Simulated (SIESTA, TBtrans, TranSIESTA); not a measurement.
# Green-function transport: Pt(111) with the stacking steps - + - + -, part 2 of 3

A study of how the conductance of Pt(111) with the stacking steps - + - + - changes with the level of theory. The current runs along the third cell vector; the first and last atoms are layers of the leads.

SIESTA 5.4.2, TranSIESTA 5.4.2 and TBtrans 5.4.2; PBE, numerical atomic orbitals (DZP), PseudoDojo norm-conserving files converted to PSML; other levels are named step by step (the session's first sound run).

So far. Step 2 (The electrode): SIESTA lists orbital radii in bohr. The longest on the lead's atoms, 6.39 bohr, is 3.38 Å, so two such orbitals overlap up to 6.77 Å; the nearest atoms of layers two apart are 9.31 Å apart. The projectors of the pseudopotentials let the Hamiltonian reach a little farther than the overlap. Step 3 (The junction at zero bias, case PBE, DZP): The open region is not held to a fixed charge; it ends 8.1e-4 electron over neutrality, which is small.

### 4. Transmission at zero bias, case PBE, DZP

This step: PBE, numerical atomic orbitals (DZP), PseudoDojo norm-conserving files converted to PSML; open system by non-equilibrium Green functions (TBtrans 5.4.2).

T(E) comes from the Green function of the saved Hamiltonian with both leads attached, energy by energy.

Contents of TBT.fdf:

```
TS.Voltage 0 eV
%block TBT.k
  18 0 0 0.0
  0 18 0 0.0
  0 0 1 0.0
%endblock TBT.k
%block TBT.Contour.line
  from -1.02 eV to 1.02 eV
  delta 0.04 eV
  method mid-rule
%endblock TBT.Contour.line
TBT.T.Bulk true
TBT.DOS.Gf true
TBT.T.Eig 0
TBT.Elecs.Eta 0.0001 eV
%include DEV.fdf
```

Run with:

```bash
OMP_NUM_THREADS=1 mpirun -n 4 tbtrans TBT.fdf > dzp.tbt0.out
```

The log of the run:

```text
[set-up: chosen lines alone; mixer, timer, moment and ruler lines and repeats of a warning are left out throughout]
                           *  WELCOME TO TBtrans  *
reinit: Reading from file TBT.fdf
reinit: System Label: DEV
tbt: Number of transport k-points = 164
tbt: Electronic temperature (reference)             =  300.0000 K
tbt: No applied bias
tbt:           >> Electrodes <<
tbt: >> Left
tbt:   Chemical shift                               =    0.000000 eV
tbt:   Electronic temperature                       =  300.000000 K
tbt:   Electrode self-energy imaginary Eta          =  0.1000E-03 eV
tbt: >> Right
tbt:   Chemical shift                               =    0.000000 eV
tbt:   Electronic temperature                       =  300.000000 K
tbt:   Electrode self-energy imaginary Eta          =  0.1000E-03 eV
ts:              >> TBtrans contour <<
 Left principal cell is perfect!
 Right principal cell is perfect!
Region (12): [A]-device
  [ 4 -- 15 ]
  [ 1 -- 3 ]
  [ 4 -- 5 ]
  [ 16 -- 18 ]
  [ 14 -- 15 ]
Region (7): [TRI] device region
tbt: [memory] sum of electrode and sparse: 5.965 MB
tbt: Estimated file size of DEV.TBT.nc: 11.018 MB
[...]
Currents (ensure entire Fermi function window):
Left -> Right, V [V] / I [A]:  0.00000     V /  0.00000     A
Left -> Right, V [V] / P [W]:  0.00000     V /  0.00000     W
```

The job ended after 47 s (4 MPI ranks of Arm Neoverse V2, shared host; peak memory 0.19 GiB).

This step gave:

```yaml
transmission_at_the_fermi_level: 1.114
open_channels_of_the_lead: 1.717
conductance: 1.112 G₀
conductance_per_area: 1.26e15 S/m²
thermopower: 8.801 μV/K
```

One spin. The transmission by energy, zero at the Fermi level:

```tsv
energy (eV)	transmission
-1.000	1.13
-0.920	1.08
-0.880	1.03
-0.800	1.01
-0.720	1.10
-0.640	1.20
-0.600	1.29
-0.520	1.38
-0.440	1.44
-0.360	1.34
-0.320	1.29
-0.240	1.54
-0.160	1.46
-0.120	1.26
-0.040	1.15
0.000	1.11
0.040	1.07
0.120	0.958
0.160	0.773
0.240	0.708
0.320	0.591
0.360	0.568
0.440	0.546
0.520	0.549
0.600	0.551
0.640	0.551
0.720	0.572
0.800	0.567
0.880	0.602
0.920	0.624
1.000	0.641
```

At the mean Fermi level; k in fractions of b1, b2. Transmission by k, the first 40 of 164 rows:

```tsv
k1	k2	weight	t
-0.4444	-3.24e-18	0.006173	2.81
-0.3889	-3.38e-17	0.006173	2.351
-0.3333	-8.64e-18	0.006173	1.997
-0.2778	-6.44e-18	0.006173	1.9
-0.2222	-1.62e-18	0.006173	1.353
-0.1667	-4.32e-18	0.006173	1.015
-0.1111	-8.09e-19	0.006173	0.9999
-0.05556	-4.04e-19	0.006173	0.9482
0	0	0.003086	2.95e-5
0.5	8.06e-18	0.003086	0.9836
-0.4444	0.05556	0.006173	0.4438
-0.3889	0.05556	0.006173	0.6637
-0.3333	0.05556	0.006173	1.981
-0.2778	0.05556	0.006173	1.92
-0.2222	0.05556	0.006173	1.494
-0.1667	0.05556	0.006173	0.835
-0.1111	0.05556	0.006173	0.9992
-0.05556	0.05556	0.006173	0.9638
0	0.05556	0.006173	0.9483
0.05556	0.05556	0.006173	0.9482
0.1111	0.05556	0.006173	0.9638
0.1667	0.05556	0.006173	0.9991
0.2222	0.05556	0.006173	0.8346
0.2778	0.05556	0.006173	1.494
0.3333	0.05556	0.006173	1.92
0.3889	0.05556	0.006173	1.982
0.4444	0.05556	0.006173	0.665
0.5	0.05556	0.006173	0.4449
-0.4444	0.1111	0.006173	0.08916
-0.3889	0.1111	0.006173	1.179
-0.3333	0.1111	0.006173	1.145
-0.2778	0.1111	0.006173	1.038
-0.2222	0.1111	0.006173	0.6198
-0.1667	0.1111	0.006173	0.849
-0.1111	0.1111	0.006173	0.9694
-0.05556	0.1111	0.006173	0.9991
0	0.1111	0.006173	0.9999
0.05556	0.1111	0.006173	0.9638
0.1111	0.1111	0.006173	0.9999
0.1667	0.1111	0.006173	0.9992
```

Mulliken DOS an atom, one spin over height of the atomic layer and energy from the Fermi level.

Ten even steps from '_' (0.08 states/eV) to '@' (1.44 states/eV), each cell a mean:
```
....____________........
____....______..________
________________________
________________________
________________________
________________________
______________________..
::::..__....__..::::::--
====================----
++++**########**++++==++
%%##@@@@@@@@@@@@##%%##%%
########################
########%%%%##########%%
******************++****
==++++********++++======
====++**++++**++====++++
**++**########**++**++++
====**########**========
::------::::------::::::
----============--::----
==------------------====
========----============
```
Columns: height of the atomic layer (Å) from 8.02 to 33.2; rows upwards: energy from the Fermi level (eV) from -1 to 1.

One spin. The open channels of the lead by energy, zero at the Fermi level:

```tsv
energy (eV)	open channels of the lead
-1.000	1.68
-0.920	1.68
-0.880	1.68
-0.800	1.57
-0.720	1.52
-0.640	1.59
-0.600	1.64
-0.520	1.76
-0.440	1.89
-0.360	1.76
-0.320	1.76
-0.240	2.07
-0.160	2.11
-0.120	1.94
-0.040	1.84
0.000	1.72
0.040	1.75
0.120	1.36
0.160	1.16
0.240	1.05
0.320	1.03
0.360	0.768
0.440	0.583
0.520	0.583
0.600	0.620
0.640	0.620
0.720	0.657
0.800	0.694
0.880	0.694
0.920	0.767
1.000	0.731
```

One spin; device region. The density of states, device by energy, zero at the Fermi level; read off at these points:

```tsv
energy (eV)	density of states, device (states/eV)
-1.000	7.28
-0.960	8.53
-0.880	7.10
-0.840	6.97
-0.800	7.95
-0.720	5.66
-0.680	6.46
-0.640	6.61
-0.560	20.7
-0.520	8.41
-0.480	11.1
-0.440	10.5
-0.400	9.25
-0.360	9.48
-0.280	10.9
-0.240	11.5
-0.200	11.6
-0.120	14.2
-0.080	14.4
-0.040	12.9
0.000	11.9
0.040	14.5
0.080	19.3
0.120	10.5
0.200	9.17
0.240	8.14
0.280	5.93
0.360	2.81
0.400	2.31
0.440	1.11
0.520	1.04
0.560	1.11
0.640	1.22
0.680	1.87
0.720	1.34
0.800	2.02
0.840	2.32
0.880	2.42
0.960	3.25
1.000	2.46
```

The conductance is 1.11 G0. By hand: With G0 = 2e²/h = 77.48 µS, G = 1.11 × 77.48 µS = 86.2 µS, a resistance of 11.6 kΩ a cell. Mott's formula S = −(π²k²T/3e) d ln T/dE has the factor 7.33 µV/K × eV at 300 K; T(−0.05 eV) = 1.171 and T(+0.05 eV) = 1.053 give a slope of -1.07 per eV and S ≈ 7.81 µV/K, against 8.80 from the full integral. Per area that is a resistance of 7.9e-4 Ω µm², or 0.291 fΩ m² once the contact resistance of the lead's 1.758 channels (thermal mean) is taken off.

### 5. The junction at zero bias, case periodic cell

This step: PBE, numerical atomic orbitals (DZP), PseudoDojo norm-conserving files converted to PSML; periodic run of the junction (SIESTA 5.4.2).

Changed here: periodic cell. A periodic run needs no contour and no self-energies in its cycle; at zero bias it agrees with the open one where the leads screen well.

Contents of DEV.fdf:

```
SystemLabel DEV
NumberOfAtoms 18
NumberOfSpecies 1
%block ChemicalSpeciesLabel
  1 78 Pt
%endblock ChemicalSpeciesLabel
LatticeConstant 1.0 Ang
%block LatticeVectors
  2.807214 0.000000 0.000000
  1.403607 2.431119 0.000000
  0.000000 0.000000 41.257450
%endblock LatticeVectors
AtomicCoordinatesFormat Ang
%block AtomicCoordinatesAndAtomicSpecies
  0.000000 0.000000 1.146040 1
  1.403607 0.810373 3.438121 1
  2.807214 1.620746 5.730201 1
  0.000000 0.000000 8.022282 1
  1.403607 0.810373 10.314363 1
  2.807214 1.620746 12.606443 1
  1.403607 0.810373 14.898524 1
  2.807214 1.620746 17.190604 1
  1.403607 0.810373 19.482685 1
  2.807214 1.620746 21.774765 1
  1.403607 0.810373 24.066846 1
  2.807214 1.620746 26.358927 1
  0.000000 0.000000 28.651007 1
  1.403607 0.810373 30.943088 1
  2.807214 1.620746 33.235168 1
  0.000000 0.000000 35.527249 1
  1.403607 0.810373 37.819329 1
  2.807214 1.620746 40.111410 1
%endblock AtomicCoordinatesAndAtomicSpecies
XC.Functional GGA
XC.Authors PBE
PAO.BasisSize DZP
PAO.EnergyShift 0.01 Ry
PAO.SplitNorm 0.15
Mesh.Cutoff 300 Ry
ElectronicTemperature 300 K
Spin non-polarized
MaxSCFIterations 200
SCF.MustConverge true
SCF.DM.Tolerance 0.0001
SCF.H.Tolerance 0.001 eV
SCF.Mixer.Method Pulay
SCF.Mixer.Weight 0.05
SCF.Mixer.History 10
WriteMullikenPop 1
%block kgrid.MonkhorstPack
  10 0 0 0.0
  0 10 0 0.0
  0 0 2 0.0
%endblock kgrid.MonkhorstPack
%block TS.Elecs
  Left
  Right
%endblock TS.Elecs
%block TS.Elec.Left
  HS ELEC.TSHS
  DM-init bulk
  chemical-potential Left
  semi-inf-direction -A3
  electrode-position 1
  bulk true
  Eta 0.0001 eV
  Out-of-core true
  tbt.Out-of-core false
%endblock TS.Elec.Left
%block TS.Elec.Right
  HS ELEC.TSHS
  DM-init bulk
  chemical-potential Right
  semi-inf-direction +A3
  electrode-position end -1
  bulk true
  Eta 0.0001 eV
  Out-of-core true
  tbt.Out-of-core false
%endblock TS.Elec.Right
%block TS.ChemPots
  Left
  Right
%endblock TS.ChemPots
%block TS.ChemPot.Left
  mu V/2
  contour.eq
    begin
      C-Left
      T-Left
    end
%endblock TS.ChemPot.Left
%block TS.Contour.C-Left
  part circle
  from -120.0 eV + V/2 to -10 kT + V/2
  points 40
  method g-legendre
%endblock TS.Contour.C-Left
%block TS.Contour.T-Left
  part tail
  from prev to inf
  points 10
  method g-fermi
%endblock TS.Contour.T-Left
%block TS.ChemPot.Right
  mu -V/2
  contour.eq
    begin
      C-Right
      T-Right
    end
%endblock TS.ChemPot.Right
%block TS.Contour.C-Right
  part circle
  from -120.0 eV - V/2 to -10 kT - V/2
  points 40
  method g-legendre
%endblock TS.Contour.C-Right
%block TS.Contour.T-Right
  part tail
  from prev to inf
  points 10
  method g-fermi
%endblock TS.Contour.T-Right
TS.Elecs.Neglect.Principal true
TS.Contours.Eq.Pole 2.5 eV
%block TS.Contours.nEq
  neq
%endblock TS.Contours.nEq
%block TS.Contour.nEq.neq
  part line
  from -|V|/2 - 5 kT to |V|/2 + 5 kT
  delta 0.02 eV
  method mid-rule
%endblock TS.Contour.nEq.neq
Diag.ParallelOverK true
SaveElectrostaticPotential true
DM.UseSaveDM true
SolutionMethod diagon
TS.HS.Save true
```

Run with:

```bash
OMP_NUM_THREADS=1 mpirun -n 4 siesta DEV.fdf > periodic.scf0.out
```

The log of the run:

```text
[...]
initatomlists: Number of atoms, orbitals, and projectors:     18   342   576
siesta: k-grid: Number of k-points = 116
Attempting to read DM from file... Failed...
InitMesh: MESH = 30 x 30 x 432 = 388800
[...]
iscf     Eharris(eV)        E_KS(eV)     FreeEng(eV)     dDmax    Ef(eV) dHmax(eV)
[...]
scf:   33   -63944.228244   -63944.228246   -63944.309709  0.000013 -2.039782  0.002734
   scf:   34   -63944.228241   -63944.228244   -63944.309709  0.000020 -2.039929  0.001655
   scf:   35   -63944.228237   -63944.228241   -63944.309709  0.000022 -2.040100  0.001369
   scf:   36   -63944.228241   -63944.228241   -63944.309709  0.000005 -2.040096  0.000750
[...]
SCF Convergence by DM+H criterion
max |DM_out - DM_in|         :     0.0000054007
max |H_out - H_in|      (eV) :     0.0007498818
SCF cycle converged after 36 iterations
siesta:         Total =  -63944.228241
siesta:         Fermi =      -2.040096
Job completed
```

Elapsed: 2.9 min, on 4 MPI ranks; peak memory 0.96 GiB.

Counted from each run's Fermi level, the end layer's on-site energies lie 0.0042 eV from those of the bulk electrode, a small step on average.

### 6. T(E) at 0 V, case periodic cell

This step: PBE, numerical atomic orbitals (DZP), PseudoDojo norm-conserving files converted to PSML; Hamiltonian of the periodic cell between leads' self-energies (TBtrans 5.4.2).

TBT.fdf, as its differences from that of step 4:

```diff
@@ -1,2 +1,3 @@
 TS.Voltage 0 eV
+TBT.HS DEV.TSHS
 %block TBT.k
```

Run with:

```bash
OMP_NUM_THREADS=1 mpirun -n 4 tbtrans TBT.fdf > periodic.tbt0.out
```

The log of the run:

```text
[set-up: chosen lines alone; mixer, timer, moment and ruler lines and repeats of a warning are left out throughout]
                           *  WELCOME TO TBtrans  *
reinit: Reading from file TBT.fdf
reinit: System Label: DEV
tbt: Number of transport k-points = 164
tbt: Electronic temperature (reference)             =  300.0000 K
tbt: No applied bias
tbt:           >> Electrodes <<
tbt: >> Left
tbt:   Chemical shift                               =    0.000000 eV
tbt:   Electronic temperature                       =  300.000000 K
[...]
tbt:   Electronic temperature                       =  300.000000 K
tbt:   Electrode self-energy imaginary Eta          =  0.1000E-03 eV
ts:              >> TBtrans contour <<
 Left principal cell is perfect!
 Right principal cell is perfect!
Region (12): [A]-device
  [ 4 -- 15 ]
  [ 1 -- 3 ]
  [ 4 -- 5 ]
  [ 16 -- 18 ]
  [ 14 -- 15 ]
Region (7): [TRI] device region
tbt: [memory] sum of electrode and sparse: 5.965 MB
tbt: Estimated file size of DEV.TBT.nc: 11.018 MB
[...]
Currents (ensure entire Fermi function window):
Left -> Right, V [V] / I [A]:  0.00000     V /  0.00000     A
Left -> Right, V [V] / P [W]:  0.00000     V /  0.00000     W
```

Wall time 47 s (4 MPI ranks); peak memory 0.19 GiB.

One spin. The transmission by energy, zero at the Fermi level:

```tsv
energy (eV)	transmission
-1.000	1.13
-0.920	1.07
-0.880	1.03
-0.800	1.01
-0.720	1.10
-0.640	1.20
-0.600	1.29
-0.520	1.38
-0.440	1.44
-0.360	1.34
-0.320	1.29
-0.240	1.54
-0.160	1.46
-0.120	1.26
-0.040	1.15
0.000	1.11
0.040	1.06
0.120	0.957
0.160	0.771
0.240	0.711
0.320	0.590
0.360	0.567
0.440	0.546
0.520	0.549
0.600	0.551
0.640	0.551
0.720	0.572
0.800	0.565
0.880	0.605
0.920	0.622
1.000	0.641
```

The conductance is 1.11 G0, within 0.5 % of that of the case PBE, DZP. By hand: Mott's formula S = −(π²k²T/3e) d ln T/dE has the factor 7.33 µV/K × eV at 300 K; T(−0.05 eV) = 1.167 and T(+0.05 eV) = 1.049 give a slope of -1.07 per eV and S ≈ 7.85 µV/K, against 8.82 from the full integral. Per area that is a resistance of 7.9e-4 Ω µm², or 0.293 fΩ m² once the contact resistance of the lead's 1.758 channels (thermal mean) is taken off.

### 7. Self-consistent junction, 0 V, case basis DZ

This step: PBE, numerical atomic orbitals (DZ), PseudoDojo norm-conserving files converted to PSML; open system by non-equilibrium Green functions (TranSIESTA 5.4.2).

Changed here: basis DZ. A smaller basis is cheaper as a rule and a larger one more complete; the conductance shows what that is worth. The electrode was run again at this level first.

DEV.fdf, as its differences from that of step 5:

```diff
@@ -35,3 +35,3 @@
 XC.Authors PBE
-PAO.BasisSize DZP
+PAO.BasisSize DZ
 PAO.EnergyShift 0.01 Ry
@@ -43,4 +43,6 @@
 SCF.MustConverge true
-SCF.DM.Tolerance 0.0001
-SCF.H.Tolerance 0.001 eV
+SCF.DM.Tolerance 0.002
+SCF.H.Tolerance 0.03 eV
+TS.SCF.DM.Tolerance 0.0001
+TS.SCF.H.Tolerance 2.205e-04 Ry
 SCF.Mixer.Method Pulay
@@ -138,3 +140,5 @@
 DM.UseSaveDM true
-SolutionMethod diagon
-TS.HS.Save true
+SolutionMethod transiesta
+TS.Voltage 0 eV
+TS.SCF.dQ.Converge false
+TS.Contours.nEq.Eta 0.005 eV
```

Run with:

```bash
OMP_NUM_THREADS=1 mpirun -n 4 siesta DEV.fdf > dz.scf0.out
```

The log of the run:

```text
[...]
initatomlists: Number of atoms, orbitals, and projectors:     18   288   576
siesta: k-grid: Number of k-points = 116
ts: Voltage                                         =    0.0000 Volts
Attempting to read DM, EDM from TSDE file... Failed...
Attempting to read DM from file... Failed...
InitMesh: MESH = 30 x 30 x 432 = 388800
[...]
iscf     Eharris(eV)        E_KS(eV)     FreeEng(eV)     dDmax    Ef(eV) dHmax(eV)
[...]
ts-scf:   16   -71340.720174   -71340.720479   -71340.720479  0.000057 -2.675494  0.004378
[...]
ts-scf:   18   -71340.722543   -71340.721763   -71340.721763  0.000082 -2.675494  0.005759
ts-q:   216.167    54.166    -0.167    54.166    -0.166  0.114E-03
ts-scf:   19   -71340.720719   -71340.721254   -71340.721254  0.000096 -2.675494  0.001992
[...]
SCF Convergence by DM+H criterion
max |DM_out - DM_in|         :     0.0000959207
max |H_out - H_in|      (eV) :     0.0019918893
     Q(TS) - Q(dev)          :     0.0001139573
SCF cycle converged after 19 iterations
Total charge                  [Q]  :    324.00011
Excess charge                [dQ]  :  1.13957E-04
siesta:         Total =  -63925.113365
siesta:         Fermi =      -2.675494
Job completed
```

It took 2.2 min on 4 MPI ranks; peak memory 0.82 GiB.

The open region is not held to a fixed charge; it ends 1.1e-4 electron over neutrality, which is small.

### 8. Transmission at zero bias, case basis DZ

This step: PBE, numerical atomic orbitals (DZ), PseudoDojo norm-conserving files converted to PSML; open system by non-equilibrium Green functions (TBtrans 5.4.2).

TBT.fdf, as its differences from that of step 6:

```diff
@@ -1,3 +1,2 @@
 TS.Voltage 0 eV
-TBT.HS DEV.TSHS
 %block TBT.k
```

Run with:

```bash
OMP_NUM_THREADS=1 mpirun -n 4 tbtrans TBT.fdf > dz.tbt0.out
```

The log of the run:

```text
[set-up: chosen lines alone; mixer, timer, moment and ruler lines and repeats of a warning are left out throughout]
                           *  WELCOME TO TBtrans  *
reinit: Reading from file TBT.fdf
reinit: System Label: DEV
tbt: Number of transport k-points = 164
tbt: Electronic temperature (reference)             =  300.0000 K
tbt: No applied bias
tbt:           >> Electrodes <<
tbt: >> Left
tbt:   Chemical shift                               =    0.000000 eV
tbt:   Electronic temperature                       =  300.000000 K
[...]
tbt:   Electronic temperature                       =  300.000000 K
tbt:   Electrode self-energy imaginary Eta          =  0.1000E-03 eV
ts:              >> TBtrans contour <<
 Left principal cell is perfect!
 Right principal cell is perfect!
Region (12): [A]-device
  [ 4 -- 15 ]
  [ 1 -- 3 ]
  [ 4 -- 5 ]
  [ 16 -- 18 ]
  [ 14 -- 15 ]
Region (7): [TRI] device region
tbt: [memory] sum of electrode and sparse: 3.186 MB
tbt: Estimated file size of DEV.TBT.nc: 9.294 MB
[...]
Currents (ensure entire Fermi function window):
Left -> Right, V [V] / I [A]:  0.00000     V /  0.00000     A
Left -> Right, V [V] / P [W]:  0.00000     V /  0.00000     W
```

Run time: 32 s. Hardware: 4 MPI ranks; peak memory 0.2 GiB.

One spin. The transmission by energy, zero at the Fermi level:

```tsv
energy (eV)	transmission
-1.000	1.36
-0.960	1.34
-0.880	1.26
-0.840	1.23
-0.800	1.24
-0.720	1.31
-0.680	1.35
-0.640	1.39
-0.560	1.50
-0.520	1.53
-0.440	1.49
-0.400	1.55
-0.360	1.51
-0.280	1.55
-0.240	1.54
-0.200	1.52
-0.120	1.29
-0.080	1.22
-0.040	1.14
0.000	1.08
0.040	1.02
0.080	0.994
0.120	0.894
0.200	0.641
0.240	0.662
0.280	0.588
0.360	0.526
0.400	0.519
0.440	0.517
0.520	0.518
0.560	0.519
0.640	0.521
0.680	0.521
0.720	0.522
0.800	0.523
0.840	0.531
0.880	0.593
0.960	0.637
1.000	0.623
```

The conductance is 1.08 G0, 2.5 % under that of the case PBE, DZP. Per area that is a resistance of 8.1e-4 Ω µm², or 0.308 fΩ m² once the contact resistance of the lead's 1.748 channels (thermal mean) is taken off.

### 9. Self-consistent junction, 0 V, case basis SZ

This step: PBE, numerical atomic orbitals (SZ), PseudoDojo norm-conserving files converted to PSML; open system by non-equilibrium Green functions (TranSIESTA 5.4.2).

Changed here: basis SZ. A smaller basis is cheaper as a rule and a larger one more complete; the conductance shows what that is worth. The electrode was run again at this level first.

DEV.fdf, as its differences from that of step 7:

```diff
@@ -35,3 +35,3 @@
 XC.Authors PBE
-PAO.BasisSize DZ
+PAO.BasisSize SZ
 PAO.EnergyShift 0.01 Ry
```

Run with:

```bash
OMP_NUM_THREADS=1 mpirun -n 4 siesta DEV.fdf > sz.scf0.out
```

The log of the run:

```text
[...]
initatomlists: Number of atoms, orbitals, and projectors:     18   180   576
siesta: k-grid: Number of k-points = 116
ts: Voltage                                         =    0.0000 Volts
Attempting to read DM, EDM from TSDE file... Failed...
Attempting to read DM from file... Failed...
InitMesh: MESH = 30 x 30 x 432 = 388800
[...]
iscf     Eharris(eV)        E_KS(eV)     FreeEng(eV)     dDmax    Ef(eV) dHmax(eV)
[...]
ts-scf:   11   -71537.214020   -71537.239211   -71537.239211  0.001043  0.099628  1.470773
[...]
ts-scf:   13   -71537.239155   -71537.238424   -71537.238424  0.000370  0.099628  0.001588
ts-q:   215.883    53.885     0.117    53.885     0.115 -0.274E-03
ts-scf:   14   -71537.238412   -71537.238419   -71537.238419  0.000005  0.099628  0.001220
[...]
SCF Convergence by DM+H criterion
max |DM_out - DM_in|         :     0.0000054118
max |H_out - H_in|      (eV) :     0.0012201174
     Q(TS) - Q(dev)          :    -0.0002737217
SCF cycle converged after 14 iterations
Total charge                  [Q]  :    323.99973
Excess charge                [dQ]  : -2.73722E-04
siesta:         Total =  -63877.926836
siesta:         Fermi =       0.099628
Job completed
```

Run time: 34 s. Hardware: 4 MPI ranks; peak memory 0.75 GiB.

The open region is not held to a fixed charge; it ends 2.7e-4 electron under neutrality, which is small.

(Continued in part 3 of 3.)

[Logs are printed without paths, hosts, clocks, repeated set-up lines and the standing remarks that a program may print on its own settings, such as how far it seeks lower states.]

[Hosts, paths, dates, database ids (printed as entryN), source tags and the programs' standing remarks are cut or masked in the printed files.]

[The hand estimate by Mott's formula is printed only where it lies within 25 % of the full integral.]
